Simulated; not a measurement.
# Barriers and T(E) in SiC/NbB2, part 3 of 5

Aim: where the metal's Fermi level sits in the semiconductor's gap in SiC/NbB2, and what the stack passes. The semiconductor is SiC zinc blende(111), undoped, with its far face capped by hydrogen, and the metal is NbB2 AlB2(0001), in direct contact. After relaxation the nearest pair at the metal is Nb–Si at 2.99 Å, at a slant. The common net has a side of 3.097 Å, which strains the semiconductor by +0.0 % and the metal by -0.4 %, against typed lattice constants near PBE's. The first steps treat the bulk crystals alone.

PBE DFT, plane waves, PAW files (the session's first sound run).

So far. Step 4 (Relaxation): The largest force component on a free atom ends at 0.014 eV/Å. At one or more of this run's solves the program warned of density in the dipole ramp over its bound, where dipole, forces and levels can be off.

## 5. The contact's transmission, atomic planes in the barrier 6, gap between the electrodes 10.04 Å

This step: PBE DFT, plane waves, PAW files; ballistic transmission by layer matching between semi-infinite leads.

System of this step: SiC/NbB2. The cell holds 49 atoms: 13 C, 13 Si, 8 Nb, 14 B and 1 H. Its edges and angles: a = 3.097 Å, b = 3.097 Å, c = 85.820 Å, α = 90.0°, β = 90.0°, γ = 120.0°. Regions: left electrode, 20 atoms (10 C and 10 Si); barrier, 6 atoms (3 C and 3 Si); right electrode, 22 atoms (8 Nb and 14 B). Vacuum lies along c.

The semiconductor is one lead and the metal the other. The lead's open channels mark its band edges against the Fermi level.

input.yaml reads:

```yaml
crystal:
  lattice:
    - [3.097, 0.0, 0.0]
    - [-1.5485, 2.6820806755, 0.0]
    - [0.0, 0.0, 85.8203772557]
  atoms:
    - { symbol: C, position: [0.66666667, 0.33333333, 0.1759488886] }
    - { symbol: Si, position: [0.0, 0.0, 0.183314381] }
    - { symbol: C, position: [0.0, 0.0, 0.2054135975] }
    - { symbol: Si, position: [0.33333333, 0.66666667, 0.2127790899] }
    - { symbol: C, position: [0.33333333, 0.66666667, 0.2348783064] }
    - { symbol: Si, position: [0.66666667, 0.33333333, 0.2422437987] }
    - { symbol: C, position: [0.66666667, 0.33333333, 0.2643430152] }
    - { symbol: Si, position: [0.0, 0.0, 0.2717085076] }
    - { symbol: C, position: [0.0, 0.0, 0.2938077241] }
    - { symbol: Si, position: [0.33333333, 0.66666667, 0.3011732165] }
    - { symbol: C, position: [0.33333333, 0.66666667, 0.323272433] }
    - { symbol: Si, position: [0.66666667, 0.33333333, 0.3306379253] }
    - { symbol: C, position: [0.66666667, 0.33333333, 0.3527371418] }
    - { symbol: Si, position: [0.0, 0.0, 0.3601026342] }
    - { symbol: C, position: [0.0, 0.0, 0.3822018507] }
    - { symbol: Si, position: [0.33333333, 0.66666667, 0.3895673431] }
    - { symbol: C, position: [0.33333333, 0.66666667, 0.4116665596] }
    - { symbol: Si, position: [0.66666667, 0.33333333, 0.4190320519] }
    - { symbol: C, position: [0.66666667, 0.33333333, 0.4411253449] }
    - { symbol: Si, position: [0.0, 0.0, 0.4484878138] }
    - { symbol: C, position: [0.0, 0.0, 0.4705870133] }
    - { symbol: Si, position: [0.33333333, 0.66666667, 0.4779493601] }
    - { symbol: C, position: [0.33333333, 0.66666667, 0.5000637638] }
    - { symbol: Si, position: [0.66666667, 0.33333333, 0.5073963452] }
    - { symbol: C, position: [0.66666667, 0.33333333, 0.5295484276] }
    - { symbol: Si, position: [0.0, 0.0, 0.5376121633] }
    - { symbol: Nb, position: [0.33333333, 0.66666667, 0.5655034012] }
    - { symbol: B, position: [0.66666667, 0.33333333, 0.5837844281] }
    - { symbol: B, position: [0.0, 0.0, 0.5835882462] }
    - { symbol: Nb, position: [0.33333333, 0.66666667, 0.6032454879] }
    - { symbol: B, position: [0.66666667, 0.33333333, 0.6227140789] }
    - { symbol: B, position: [0.0, 0.0, 0.6227140789] }
    - { symbol: Nb, position: [0.33333333, 0.66666667, 0.6421826699] }
    - { symbol: B, position: [0.66666667, 0.33333333, 0.6616512609] }
    - { symbol: B, position: [0.0, 0.0, 0.6616512609] }
    - { symbol: Nb, position: [0.33333333, 0.66666667, 0.681119852] }
    - { symbol: B, position: [0.66666667, 0.33333333, 0.700588443] }
    - { symbol: B, position: [0.0, 0.0, 0.700588443] }
    - { symbol: Nb, position: [0.33333333, 0.66666667, 0.720057034] }
    - { symbol: B, position: [0.66666667, 0.33333333, 0.739525625] }
    - { symbol: B, position: [0.0, 0.0, 0.739525625] }
    - { symbol: Nb, position: [0.33333333, 0.66666667, 0.758994216] }
    - { symbol: B, position: [0.66666667, 0.33333333, 0.778462807] }
    - { symbol: B, position: [0.0, 0.0, 0.778462807] }
    - { symbol: Nb, position: [0.33333333, 0.66666667, 0.797931398] }
    - { symbol: B, position: [0.66666667, 0.33333333, 0.8173999891] }
    - { symbol: B, position: [0.0, 0.0, 0.8173999891] }
    - { symbol: Nb, position: [0.33333333, 0.66666667, 0.8368685801] }
    - { symbol: H, position: [0.66666667, 0.33333333, 0.1631314199] }
kpoints:
  mp_grid: { grid: [12, 12, 1] }
scf:
  occupations: { method: fermi_dirac, width: 0.1 }
  max_iter: 150
hamiltonian:
  xc: pbe
efield:
  axis: 3
  dipole_correction: true
output:
  transmission:
    kmesh: [18, 18]
    e_range: [-2.5, 2.5]
    de: 0.05
    leads: [[8, 10], [36, 39]]
  dos: { projected: true, e_range: [-6, 5], de: 0.05 }
  write_potential: true
  write_density: true
  volumetric_format: npy
  elf: true
```

Command:

```bash
dft run input.yaml --threads 4 --pin off --max-ram 12288MiB --backend cpu --events-out ev --progress --plain --runs-dir out
```

Numbers of over 12 decimals in the logs are rounded to 6 here.

What it wrote:

```text
[...]
Crystal: 49 atoms, lattice volume = 712.859 Å³
Basis set: ecut = 420 eV, 13859 PW (Γ)
Bands: 175, of which v1, the nominal top of the filled ones, is band 126 counted from 1 (125 counted from 0)
Symmetry: 6 space group operations
[...]
k-points: 19 of 144 (time reversal used)
[...]
SCF iter   1: F=—  HF=-50163.908277 eV  |F-HF|=—  |Δ(HF+E_count)|=         —  Δρ=4.86e-3  dr2=1.50e1  ethr=1.77e-3  p=-0.101 e·Å  D=-2.57e-2 V/Å  ΔV_dip=2.20 eV  dr2_dipole=4.45e0  V_vac-E_F(+/−)=4.71/2.51 eV  ⟨swp⟩=11.4  Hψ=19411  notcnv=0  defer=199
[...]
SCF iter  19: F=-50163.788503 eV  HF=-50163.788503 eV  |F-HF|=8.22e-8  |Δ(HF+E_count)|=   2.77e-8  Δρ=1.41e-6  dr2=7.15e-8  ethr=3.98e-11  p=-0.056 e·Å  D=-1.41e-2 V/Å  ΔV_dip=1.21 eV  dr2_dipole=2.44e-8  V_vac-E_F(+/−)=4.60/3.39 eV  ⟨swp⟩=31.6  Hψ=18114  notcnv=0
SCF 1 converged in 19 iterations: F = -50163.788503 eV  dr2 = 7.15e-8
[...]
transmission: 202 of 1998 steps passed
transmission: 400 of 1998 steps passed
[...]
transmission: 1998 of 1998 steps passed
WARN: The output density's exchange-correlation potential varies sharply where the density is thin. Do not read a vacuum level from v_tot or v_xc, or from such a field of the output density. On a cell that repeats whose density bears no net charge and no dipole along the vacuum's axis use v_es (v_loc + v_h of the components); under efield.dipole_correction with no amplitude use v_es + v_field, which holds any externa [...]
SCF converged after 19 iterations
Free energy (F): -50163.788503 eV
[...]
Internal energy: -50163.455534 eV  (E = F + TS)
E sigma→0 (E₀):  -50163.622019 eV
Entropy (-TS):   -0.332969 eV (-6.795 meV/atom)
Fermi energy:    8.103094 eV
Dipole field:    D = -0.014252 V/Å  (p = -0.056146 e·Å, saw-weighted, corrected)
Work function:   Φ+ = 4.6067 eV   Φ− = 3.3836 eV
[...]
--- Band table (eV; the first three rows and the last of 19) ---
  k-point 0: bands = [... 122 lower, 7.3180, 7.3361, 7.3361, 7.5395, 7.5395, 7.5769, 7.6596, 7.6596, ... 45 higher]
  k-point 1: bands = [... 122 lower, 7.3063, 7.3196, 7.3791, 7.3917, 7.6225, 7.8091, 7.9193, 7.9768, ... 45 higher]
  k-point 2: bands = [... 122 lower, 7.5033, 7.5307, 7.6515, 7.8462, 7.9800, 8.0647, 8.0956, 8.1032, ... 45 higher]
  k-point 18: bands = [... 122 lower, 7.4385, 8.3163, 8.3422, 8.7989, 8.8418, 8.8898, 9.3029, 9.3966, ... 45 higher]
--- Transmission ---
  basis      : 73 plane waves across, 54 finite elements along
  points     : 37, standing for a mesh of 18 x 18
  energies   : 101 from -2.500000 to 2.500000 eV about the Fermi level, 0.050000 eV apart; the leads are filled to 0.000000 eV, and channels, transmission and decay are at 0.000000 eV
  crystal 0  : C1Si1, at the sites [8, 10], period 2.5287 Å, over 31.61 Å; its Hamiltonian steps by up to 0.6 meV
    offset         : up to 0.0000 Å between an atom of the period and one for which it stands
    channels       : 0.000000e0 a spin
    conductance    : none, the energies end too early or step too widely for 300 K: set another output.transmission.e_range or a lower de, or, where they end at an eighth of basis.ecutwfc, a higher one
    slowest decay  : 0.1867 /Å at (0.5000, 0.0000)
  crystal 1  : B2Nb1, at the sites [36, 39], period 3.3416 Å, over 21.16 Å; its Hamiltonian steps by up to 11.1 meV
[...]
channels       : 1.330247e0 a spin
[...]
slowest decay  : 0.0357 /Å at (0.3333, 0.3333)
  junction   : crystal 0 to crystal 1, 31.54 to 58.71 Å
    transmission   : 0.000000e0 a spin
[...]
```

Wall time 4.6 min (4 threads of AMD EPYC 7R13 (Zen 3), shared host); peak memory 4.3 GiB; 18 min of CPU time.

This step gave:

```
free energy                                         : -50163.7885 eV
Fermi energy                                        : 8.103 eV
level to which the leads are filled                 : 0 eV from the Fermi level
transmission at the Fermi level (a spin, zone mean) : 0
channels of the lower lead                          : 0
channels of the upper lead                          : 1.330
potential step in the lower lead                    : 0.6 meV
potential step in the upper lead                    : 11.1 meV
work function, upper face                           : 4.607 eV
work function, lower face                           : 3.384 eV
dipole moment                                       : -0.05615 e·Å
dipole field                                        : -0.01425 V/Å
```

One spin. Transmission, zone mean against energy, zero at the Fermi level:

energy (eV), transmission, zone mean and a bar:
```
   -2.400      0.171 ##################
   -2.200      0.071 #######
   -2.000      0.054 ######
   -1.800      0.054 ######
   -1.600      0.027 ###
   -1.450      0.083 #########
   -1.400      0.067 #######
   -1.200      0.075 ########
   -1.000      0.071 #######
   -0.800      0.000 
   -0.600      0.000 
   -0.400      0.000 
   -0.200      0.000 
    0.000      0.000 
    0.200      0.000 
    0.400      0.000 
    0.600      0.001 
    0.800      0.009 #
    1.000      0.013 #
    1.200      0.019 ##
    1.400      0.040 ####
    1.600      0.063 ######
    1.700      0.065 #######
    1.800      0.059 ######
    2.000      0.026 ###
    2.200      0.084 #########
    2.400      0.290 ##############################
```

One spin. Open channels, zone mean against energy, zero at the Fermi level:

```
energy (eV)  lower lead  upper lead
     -2.400        1.56       0.528
     -2.200        1.37       0.306
     -2.000        1.26       0.231
     -1.800       0.972       0.188
     -1.600       0.731        0.25
     -1.400       0.472       0.509
     -1.200       0.324       0.602
     -1.000       0.157       0.756
     -0.800           0       0.830
     -0.600           0        1.07
     -0.400           0        1.02
     -0.200           0        1.27
      0.000           0        1.33
      0.200           0        1.58
      0.400           0        1.69
      0.600     0.00926        1.79
      0.800      0.0648        1.98
      1.000      0.0648        2.05
      1.200       0.139        1.89
      1.400       0.176        1.79
      1.600       0.213        1.76
      1.800       0.306        1.78
      2.000       0.343        1.62
      2.200       0.472        1.79
      2.400       0.528        1.95
```

Projected DOS an atom over height of the atomic layer and energy from the Fermi level. Layers: H C Si C Si C Si C Si C Si C Si C Si C Si C Si C Si C Si C Si C Si Nb B2 Nb B2 Nb B2 Nb B2 Nb B2 Nb B2 Nb B2 Nb; projections on atoms miss part of the total, and the computed bands can run out at the top of the range; a column is the mean of 3 neighbouring layers, the last of those left over.

Values in states/eV, 22 rows by 14 columns, each cell a mean:
```
0.26 0.28 0.35 0.30 0.37 0.30 0.35 0.29 0.39 0.36 0.32 0.38 0.32 0.30
0.27 0.30 0.35 0.29 0.33 0.30 0.35 0.26 0.38 0.50 0.34 0.42 0.33 0.38
0.19 0.22 0.29 0.25 0.29 0.25 0.29 0.23 0.29 0.67 0.32 0.43 0.35 0.74
0.16 0.14 0.14 0.13 0.15 0.13 0.15 0.15 0.22 0.75 0.40 0.62 0.37 0.74
0.10 0.14 0.17 0.13 0.16 0.13 0.16 0.13 0.17 1.08 0.69 1.05 0.71 1.09
0.03 0.08 0.09 0.08 0.09 0.08 0.09 0.09 0.13 0.81 0.62 1.08 0.61 0.71
0.02 0.06 0.07 0.07 0.08 0.07 0.07 0.06 0.05 0.60 0.49 0.78 0.49 0.89
0.01 0.03 0.05 0.04 0.04 0.04 0.05 0.03 0.04 0.73 0.49 0.77 0.49 1.03
0.00 0.01 0.01 0.02 0.02 0.01 0.01 0.01 0.06 0.71 0.44 0.72 0.43 0.86
0.00 0.00 0.00 0.00 0.00 0.00 0.00 0.02 0.15 0.79 0.37 0.67 0.40 0.81
0.00 0.00 0.00 0.00 0.00 0.00 0.00 0.02 0.12 0.63 0.29 0.45 0.29 0.82
0.04 0.04 0.02 0.04 0.02 0.04 0.03 0.06 0.07 0.36 0.21 0.37 0.20 0.73
0.16 0.22 0.16 0.27 0.16 0.26 0.15 0.26 0.24 0.40 0.13 0.22 0.13 0.43
0.23 0.44 0.31 0.46 0.30 0.47 0.29 0.40 0.44 0.34 0.09 0.13 0.08 0.17
0.33 0.65 0.44 0.61 0.43 0.62 0.45 0.57 0.40 0.38 0.14 0.22 0.14 0.39
0.32 0.62 0.42 0.61 0.44 0.60 0.44 0.61 0.40 0.45 0.18 0.30 0.19 0.51
0.34 0.63 0.48 0.60 0.47 0.60 0.46 0.63 0.41 0.62 0.33 0.47 0.31 0.50
0.32 0.65 0.52 0.62 0.51 0.63 0.50 0.64 0.44 0.70 0.53 0.68 0.54 0.61
0.32 0.54 0.39 0.48 0.37 0.47 0.40 0.50 0.41 0.59 0.68 0.80 0.68 0.61
0.31 0.38 0.33 0.41 0.36 0.42 0.35 0.41 0.38 0.64 0.73 0.84 0.72 0.57
0.38 0.33 0.34 0.39 0.34 0.40 0.32 0.41 0.38 0.43 0.48 0.51 0.48 0.42
0.35 0.33 0.32 0.36 0.30 0.35 0.31 0.38 0.29 0.36 0.40 0.40 0.40 0.33
```
Columns: height of the atomic layer (Å) from 14.9 to 70.2 (not evenly spaced); rows upwards: energy from the Fermi level (eV) from -6 to 5.

Electrostatic potential energy in the ca plane at fractional y = 0.333, with atoms of C and Si and B and H within 0.2 Å of it. With pseudopotentials it is smooth inside the atoms' cores, unlike the true potential.

Values in eV, 5 rows by 16 columns, each cell a mean:
```
 10   8   8  -1 -22   1  -8   8   8   5  -6  -2   4   1 -10   4
 11  10   9 -14 -45 -15 -36   9  10   8 -28 -18   8  -9 -36   6
 10   8   8  -2 -22   1  -9   8   8   5  -7  -3   4   1 -11   4
  8   1   5   7   6   9   3   4   3  -7   3   3  -8   2   4  -5
  8   1   5   7   6   9   2   3   3  -7   3   3  -8   2   4  -5
```
Columns run along c (16.0 Å, from fractional 0.46 to 0.64 of the cell; values clipped at the 3rd and 97th percentile), rows up along a (3.1 Å). Atoms in or near the plane, at fractional coordinates: Si at (0.51, 0.67), C at (0.53, 0.67), B at (0.58, 0.67), B at (0.62, 0.67).

Valence density in the ca plane at fractional y = 0.333, with atoms of C and Si and B and H within 0.2 Å of it. It is the smooth field of the valence electrons, not physical close to the nuclei.

Ten even steps from '0' (0.1 e/Å³) to '9' (1.8 e/Å³), each cell a mean:
```
00011000012211123432000011112332111112332111
00000000011002358962000001123333111112333211
00000000011002479972000000123223210113223210
00000000011112357852000001123333111112333211
00111100012211123431000011112332111112332111
01233210122210001111100124322222134321222124
11344211122210000111110135422221235421221235
01233110112210001221100123322222123211222123
```
Columns run along c (16.0 Å, from fractional 0.46 to 0.64 of the cell), rows up along a (3.1 Å). Atoms in or near the plane, at fractional coordinates: Si at (0.51, 0.67), C at (0.53, 0.67), B at (0.58, 0.67), B at (0.62, 0.67).

ELF in the ca plane at fractional y = 0.333, with atoms of C and Si and B and H within 0.2 Å of it. It is the smooth field of the valence electrons, not physical close to the nuclei.

Ten even steps from '0' (0.01) to '9' (0.91), each cell a mean:
```
31136874467898632222224677632124777632124677
10024322698557521233456523653246523653246522
00012132798216510245566301564356300564346400
10024432698668521233346534653236534653236633
42136875456788633222224677532224677632224677
73346785212566555312322566423322566422322566
74356774101244455313432455323422455323432455
63346885213577544312322566422222566422322566
```
Columns run along c (16.0 Å, from fractional 0.48 to 0.67 of the cell), rows up along a (3.1 Å). Atoms in or near the plane, at fractional coordinates: Si at (0.51, 0.67), C at (0.53, 0.67), B at (0.58, 0.67), B at (0.62, 0.67), B at (0.66, 0.67).

The semiconductor's channels close between -0.85 and +0.60 eV. In the worse lead the potential repeats within 11 meV, which the program lets pass.

(Part 3 of 5 ends here.)

[Logs are printed without paths, hosts, clocks, repeated set-up lines and the standing remarks that a program may print on its own settings, such as how far it seeks lower states.]

[Hosts, paths, dates, database ids (printed as entryN), source tags and the programs' standing remarks are cut or masked in the printed files.]
